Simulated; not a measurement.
# Simulated STM of Mo2NO2 MXene, 2 layers, AB, part 3 of 4

Wanted: filled- and empty-state images of Mo2NO2 MXene, 2 layers, AB.

Plane-wave DFT, PBE-D3(BJ), built-in PAW (the session's first sound run).

So far. Step 2 (Relaxation): The lattice constant a goes from 2.953 to 3.142 Å.

## 3. Band densities for the images (continued)

Level of this step: plane-wave DFT, PBE-D3(BJ), built-in PAW; Tersoff-Hamann images.

Band density in the ca plane at fractional y = 0.667, with atoms of O and Mo and N within 0.2 Å of it.

Ten steps, logarithmic in the rise over the least value, from '0' (0.00 Å⁻³) to '9' (0.70 Å⁻³), each cell a mean:
```
00000000000000001235765444432222101233446766
00000000000000001235764444332222101234446776
00000000000000012234565555664322100122345555
00000000000000124665445567887531000001234456
00000000000000147998524688888742000000123467
00000000000000247998524688889742000000123467
00000000000000135666434567887532000000234456
00000000000000012334455556664321100112345555
```
Columns run along c (16.0 Å, from fractional 0.07 to 0.64 of the cell), rows up along a (3.1 Å). Atoms in or near the plane, at fractional coordinates: O at (0.30, 0.33), Mo at (0.41, 0.33), N at (0.63, 0.33).

By hand: a state at energy E under a flat barrier decays with κ = 0.512 √(barrier in eV) Å⁻¹. For the window at +1.2 V the mean barrier is 6.11 − (+0.60) = 5.51 eV, so κ = 1.20 Å⁻¹ for states at the zone centre; the fit gives 1.35 Å⁻¹. It is larger, as for states with momentum along the surface, which decay faster.

Over the biases and setpoints the corrugation runs from 0.0090 to 0.32 Å.

## 4. Another functional: hamiltonian.xc = "lda"

This step: plane-wave DFT, LDA, built-in PAW; Tersoff-Hamann images, but for the change named below.

The geometry is kept and the functional is LDA; other changes against the main runs: but for the change named below files and no dispersion term, which doesn't act on the electrons.

input.yaml

```yaml
crystal:
  lattice:
    - [3.1421506448, 0.0, 0.0]
    - [-1.5710753224, 2.7211822809, 0.0]
    - [0.0, 0.0, 28.2337950918]
  atoms:
    - { symbol: O, position: [0.3333333333, 0.6666666667, 0.30105765] }
    - { symbol: Mo, position: [0.6666666667, 0.3333333333, 0.3378769999] }
    - { symbol: "N", position: [0.0, 0.0, 0.3748161036] }
    - { symbol: Mo, position: [0.3333333333, 0.6666666667, 0.4117768087] }
    - { symbol: O, position: [0.6666666667, 0.3333333333, 0.4484145733] }
    - { symbol: O, position: [0.6666666667, 0.3333333333, 0.5515854267] }
    - { symbol: Mo, position: [0.0, 0.0, 0.5882231913] }
    - { symbol: "N", position: [0.3333333333, 0.6666666667, 0.6251838964] }
    - { symbol: Mo, position: [0.6666666667, 0.3333333333, 0.6621230001] }
    - { symbol: O, position: [0.0, 0.0, 0.69894235] }
kpoints:
  mp_grid: { grid: [24, 24, 1] }
hamiltonian:
  xc: lda
scf:
  occupations: { method: fermi_dirac, width: 0.05 }
  convergence: { dr2_threshold: 1.0e-09 }
  n_extra_bands: 18
efield:
  axis: 3
  dipole_correction: true
  ramp_position: 0.97
  ramp_width: 0.06
output:
  band_densities: [{ e_range: [-2.0, 0] }, { e_range: [0, 2.0] }]
  write_potential: true
  write_density: true
  volumetric_format: npy
```

On the command line:

```bash
$ dft run input.yaml --threads 4 --pin off --max-ram 6144MiB --backend cpu --events-out ev --progress --plain --runs-dir out
```

Numbers of over 12 decimals in the logs are rounded to 6 here.

Log:

```text
[...]
Crystal: 10 atoms, lattice volume = 241.409 Å³
Basis set: ecut = 420 eV, 4679 PW (Γ)
Bands: 63, of which v1, the nominal top of the filled ones, is band 45 counted from 1 (44 counted from 0)
Symmetry: 6 space group operations
k-points: 61 of 576 (time reversal used)
[...]
SCF iter   1: F=—  HF=-22341.704368 eV  |F-HF|=—  |Δ(HF+E_count)|=         —  Δρ=9.54e-3  dr2=1.85e-1  ethr=1.77e-3  p=0.000 e·Å  D=3.55e-14 V/Å  ΔV_dip=-0.00 eV  dr2_dipole=2.19e-6  V_vac-E_F(+/−)=6.40/6.40 eV  ⟨swp⟩=9.0  Hψ=19978  notcnv=0  defer=264
[...]
SCF iter  10: F=-22341.672146 eV  HF=-22341.672146 eV  |F-HF|=1.31e-10  |Δ(HF+E_count)|=  5.02e-10  Δρ=1.47e-7  dr2=4.21e-11  ethr=1.11e-12  p=0.000 e·Å  D=6.76e-10 V/Å  ΔV_dip=-0.00 eV  dr2_dipole=3.92e-14  V_vac-E_F(+/−)=6.47/6.47 eV  ⟨swp⟩=2.0  Hψ=6843  notcnv=0
SCF 1 converged in 10 iterations: F = -22341.672146 eV  dr2 = 4.21e-11
[...]
SCF converged after 10 iterations
Free energy (F): -22341.672146 eV
[...]
Internal energy: -22341.625653 eV  (E = F + TS)
E sigma→0 (E₀):  -22341.648900 eV
Entropy (-TS):   -0.046493 eV (-4.649 meV/atom)
Fermi energy:    3.284768 eV
Dipole field:    D = 0.000000 V/Å  (p = 0.000000 e·Å, saw-weighted, corrected)
Work function:   Φ+ = 6.4672 eV   Φ− = 6.4672 eV
[...]
--- Band table (eV; the first three rows and the last of 61) ---
  k-point 0: bands = [... 41 lower, 0.7759, 0.7762, 0.7762, 2.9498, 2.9970, 4.0057, 4.0057, 4.0083, ... 14 higher]
  k-point 1: bands = [... 41 lower, 0.9733, 0.9808, 0.9896, 2.8875, 2.9293, 4.0186, 4.0216, 4.0778, ... 14 higher]
  k-point 2: bands = [... 41 lower, 1.2684, 1.3060, 1.3163, 2.7767, 2.8107, 4.0640, 4.0676, 4.2282, ... 14 higher]
  k-point 60: bands = [... 41 lower, 2.4271, 2.4271, 2.5067, 2.5785, 2.5785, 4.8003, 4.8344, 4.8344, ... 14 higher]
--- Band densities, each state counted as filled ---
  window                                       electrons  max residual (eV)  cut levels
  e_range: [-2, 0]                              9.798611             4.3e-6           0
  e_range: [0, 2]                              13.611111             3.1e-4           0
```

Elapsed: 41 s, on 4 threads of Arm Neoverse V1, shared host; peak memory 1.3 GiB.

This step gave:

```yaml
energy_at_zero_smearing: -22341.6489 eV
work_function_upper_face: 6.467 eV
dipole_along_the_normal: 3.24e-7 e·Å
decay_constant_at_minus_2_v: 1.556 Å⁻¹
decay_constant_at_plus_2_v: 1.322 Å⁻¹
```

Tip height over the top atom over a1 and a2. Constant current at the density 1.217e-05 e/Å^3, sample bias -2 V.

Ten even steps from '_' (2.83 Å) to '@' (3.15 Å):
```
@@@@@@%%%%##**++==----::::----==++**##%%%%@@@@@@
@@@@@@%%##****++==--::::::--==++****##%%@@@@@@@@
@@%%%%####**++==----::::----==++**####%%%%@@@@@@
%%%%####**++==----::::::----==++**####%%%%%%%%%%
####****++==----::::::::----==++****####%%%%%%%%
##****++==----::::::::::----==++****############
**++++==----::::::::::::----==++++**************
++====----::::::::::::::----====++++++++++++++++
==------::::::::::::::::------==================
----::::::::::::::::::::::----------------------
::::::::::::::::::::::::::::::::::::::::::::::::
::::::--------------::::::::::::..........::::::
::--------------------::::....................::
----==============----::::....__________....::::
====++++++++++++====--::::..____________..::::--
++++**********++++==--::....__________....::--==
******####******++==--::....________....::--==++
##############**++==--::....______....::--==++**
##%%%%%%%%####**++==--::....____....::--==++**##
%%%%@@%%%%%%##**++==--::..........::--==++**##%%
@@@@@@@@%%%%##**++==--::::....::::--==++**##%%%%
@@@@@@@@%%%%##**++==--::::..::::--==++**##%%%%@@
@@@@@@@@%%%%##**++==--::::::::--==++**##%%%%@@@@
@@@@@@@@%%####**++==--::::::--==++**####%%@@@@@@
```
Columns: a1 from 0 to 0.958; rows upwards: a2 from 0 to 0.958.

Tip height over the top atom over a1 and a2. Constant current at the density 9.834e-06 e/Å^3, sample bias +2 V.

Ten even steps from '0' (2.86 Å) to '9' (3.12 Å):
```
999887654332233456788999
998876543222223456788999
988765432211223456788999
887654321111123456788888
776543211001123456778888
665432100000123456677777
654321000000123456677776
543211000001123455666665
432210000001223455566555
332110000011233455555554
322111001112234445555444
322211111222334445554443
332222222233344455554443
333333333334444455544444
444444444444444555544444
555555555554455555554455
666666665555555555555555
677777666555555555555566
788887776655554455556677
888888776655444445566778
999988776554444445567788
999988776554444455677889
999988765544334455678899
999987665433333456678999
```
Columns: a1 from 0 to 0.958; rows upwards: a2 from 0 to 0.958.

The work function comes to 6.47 eV, +0.36 eV from the first level.

## 5. Another functional: hamiltonian.xc = "rpbe"

This step: plane-wave DFT, RPBE, built-in PAW; Tersoff-Hamann images, but for the change named below.

The geometry is kept and the functional is RPBE; other changes against the main runs: but for the change named below files and no dispersion term, which doesn't act on the electrons.

Changes to input.yaml since step 4:

```diff
@@ -19,3 +19,3 @@
 hamiltonian:
-  xc: lda
+  xc: rpbe
 scf:
```

Log:

```text
[...]
Crystal: 10 atoms, lattice volume = 241.409 Å³
Basis set: ecut = 420 eV, 4679 PW (Γ)
Bands: 63, of which v1, the nominal top of the filled ones, is band 45 counted from 1 (44 counted from 0)
Symmetry: 6 space group operations
k-points: 61 of 576 (time reversal used)
[...]
SCF iter   1: F=—  HF=-22900.216613 eV  |F-HF|=—  |Δ(HF+E_count)|=         —  Δρ=8.29e-3  dr2=1.39e-1  ethr=1.77e-3  p=0.000 e·Å  D=3.55e-14 V/Å  ΔV_dip=-0.00 eV  dr2_dipole=6.31e-7  V_vac-E_F(+/−)=6.04/6.04 eV  ⟨swp⟩=8.6  Hψ=19531  notcnv=0  defer=272
[...]
SCF iter   9: F=-22900.197706 eV  HF=-22900.197706 eV  |F-HF|=9.09e-11  |Δ(HF+E_count)|=   6.23e-9  Δρ=1.91e-7  dr2=1.46e-10  ethr=1.11e-12  p=-0.000 e·Å  D=-2.90e-9 V/Å  ΔV_dip=0.00 eV  dr2_dipole=9.26e-15  V_vac-E_F(+/−)=5.96/5.96 eV  ⟨swp⟩=17.8  Hψ=16425  notcnv=0
SCF 1 converged in 9 iterations: F = -22900.197706 eV  dr2 = 1.46e-10
[...]
SCF converged after 9 iterations
Free energy (F): -22900.197706 eV
[...]
Internal energy: -22900.150829 eV  (E = F + TS)
E sigma→0 (E₀):  -22900.174268 eV
Entropy (-TS):   -0.046877 eV (-4.688 meV/atom)
Fermi energy:    3.761548 eV
Dipole field:    D = 0.000000 V/Å  (p = 0.000000 e·Å, saw-weighted, corrected)
Work function:   Φ+ = 5.9633 eV   Φ− = 5.9633 eV
[...]
--- Band table (eV; the first three rows and the last of 61) ---
  k-point 0: bands = [... 41 lower, 1.2661, 1.2665, 1.2665, 3.4080, 3.4520, 4.4900, 4.4900, 4.4921, ... 14 higher]
  k-point 1: bands = [... 41 lower, 1.4611, 1.4682, 1.4776, 3.3504, 3.3898, 4.5031, 4.5056, 4.5591, ... 14 higher]
  k-point 2: bands = [... 41 lower, 1.7529, 1.7910, 1.8009, 3.2490, 3.2816, 4.5487, 4.5518, 4.7061, ... 14 higher]
  k-point 60: bands = [... 41 lower, 2.9138, 2.9138, 2.9917, 3.0545, 3.0545, 5.2758, 5.3059, 5.3059, ... 14 higher]
--- Band densities, each state counted as filled ---
  window                                       electrons  max residual (eV)  cut levels
  e_range: [-2, 0]                              9.798611             6.2e-6           0
  e_range: [0, 2]                              13.611111             5.0e-4           0
```

The job ended after 39 s (4 threads; peak memory 1.3 GiB).

This step gave:

- energy at zero smearing: -22900.1743 eV
- work function, upper face: 5.963 eV
- dipole along the normal: 1.53e-7 e·Å
- decay constant at -2 V: 1.501 Å⁻¹
- decay constant at +2 V: 1.238 Å⁻¹

Tip height over the top atom over a1 and a2. Constant current at the density 1.552e-05 e/Å^3, sample bias -2 V.

Ten even steps from '_' (2.83 Å) to '@' (3.15 Å):
```
@@@@@@%%%%##**++==----::::----==++**##%%%%@@@@@@
@@@@@@%%##****++==--::::::--==++****##%%@@@@@@@@
@@%%%%####**++==----::::----==++**####%%%%@@@@@@
%%%%####**++==----::::::----==++**####%%%%%%@@%%
####****++====--::::::::--====++****####%%%%%%%%
##****++====--::::::::::--====++****############
**++++==----::::::::::::----==++++**************
++====----::::::::::::::----====++++++++++++++++
==------::::::::::::::::------========++++======
----::::::::::::::::::::::----------------------
::::::::::::::::::::::::::::::::::::::::::::::::
::::::--------------::::::::::::::......::::::::
::--------====--------::::....................::
----==============----::::....__________....::::
====++++++++++++====--::::..____________..::::--
++++**********++++==--::::..__________..::::--==
******####******++==--::....________....::--==++
##############**++==--::....______....::--==++**
##%%%%%%%%####**++++--::....____....::--++++**##
%%%%@@%%%%%%##**++++--::::......::::--++++**##%%
@@@@@@@@%%%%##**++==--::::....::::--==++**##%%%%
@@@@@@@@@@%%##**++==--::::..::::--==++**##%%@@@@
@@@@@@@@%%%%##**++==--::::::::--==++**##%%%%@@@@
@@@@@@@@%%####**++==--::::::--==++**####%%@@@@@@
```
Columns: a1 from 0 to 0.958; rows upwards: a2 from 0 to 0.958.

Tip height over the top atom over a1 and a2. Constant current at the density 1.404e-05 e/Å^3, sample bias +2 V.

Ten even steps from '_' (2.87 Å) to '@' (3.12 Å):
```
@@@@@@%%%%##**++==--::::::::--==++**##%%%%@@@@@@
@@@@%%%%##**++==--::::::::::--==++**##%%%%@@@@@@
@@%%%%##**++==--::::....::::--==++**##%%%%@@@@@@
%%%%##**++==--::..........::--==++**##%%%%%%%%%%
####**++==--::....____....::--==++**####%%%%%%%%
****++==--::....______....::--==++****##########
++++==--::....________....::--==++++****####****
++==--::....__________....::--==++++**********++
==--::::..____________..::::--====++++++++++++==
--::::....__________....::::--======++++++======
--::::................::::----================--
--::::::..........::::::------==============----
--::::::::::::::::::::--------============------
------------------------------==========--------
================================================
++++++++++++++++++==============================
++************++++++========================++++
**##########******++++==================++++****
##%%%%%%%%####****++++================++++****##
%%%%%%%%%%%%####**++++======--======++++**####%%
@@@@@@@@%%%%####**++======----======++**####%%%%
@@@@@@@@%%%%##****++====------====++****##%%%%@@
@@@@@@@@%%%%##**++====--------====++**##%%%%@@@@
@@@@@@@@%%##**++++==----------==++++**##%%@@@@@@
```
Columns: a1 from 0 to 0.958; rows upwards: a2 from 0 to 0.958.

The work function comes to 5.96 eV, -0.14 eV from the first level.

(Part 3 of 4 ends here.)

[Logs are printed without paths, hosts, clocks, repeated set-up lines and the standing remarks that a program may print on its own settings, such as how far it seeks lower states.]

[Hosts, paths, dates, database ids (printed as entryN), source tags and the programs' standing remarks are cut or masked in the printed files.]
